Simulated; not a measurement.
# Calculated records

```xyz
3
Lattice="2.718 0.000 0.000 0.000 2.718 0.000 0.000 0.000 31.480" Properties=species:S:1:pos:R:3 subject="λ, α²F and ρ(T) of Pt-Ir-Pt stack of (100) layers" method="DFT PBE, scalar-relativistic, plane waves, PAW; PAW set soft_1" program="unnamed code" settings_of_one_run="cutoff 420 eV, 12×12×1 k-mesh, Methfessel-Paxton occupations, smearing width 0.2 eV, 20×20×1 scattering mesh, 4×4×1 q-mesh, PAW set soft 1" cost="7 runs, 15 min in all on 8 threads of Arm Neoverse V2, shared host (the runs of this entry)" notes="Values taken over the cell’s volume include its vacuum. The program’s warnings: eigensolver not converged and symmetry narrowed by fft grid. The resistivity is not converged: the component that moves most changes by 15 % between the two finest meshes at 300 K. No spin–orbit coupling, which matters for Ir and Pt. The structure is a hand-built model. In the run quoted no mode is imaginary at the wavevectors of the 4×4×1 mesh; wavevectors off that mesh are interpolated. Only scattering by harmonic phonons counts; impurities, grain boundaries and thermal expansion are left out. The structure was built by hand as an ordered model, and its stability against other phases was not tested." run="PBE, q 4×4×1, k 12×12×1, scattering 20×20×1" coupling_constant_lambda="0.376" log_mean_phonon_energy_omega_log="12.2 meV" states_at_the_fermi_level="1.99 states/eV/spin/cell" sheet_resistance_at_300_k="117 Ω per square" change_between_its_two_finest_scattering_meshes="λ 15 %, resistivity at 300 K 15 %" time_of_that_run="7.3 min"
Pt    0.000    0.000    5.498
Ir    1.359    1.359    7.420
Pt    0.000    0.000    9.342
```

[Logs are printed without paths, hosts, clocks, repeated set-up lines and the standing remarks that a program may print on its own settings, such as how far it seeks lower states.]

[Hosts, paths, dates, database ids (printed as entryN), source tags and the programs' standing remarks are cut or masked in the printed files.]
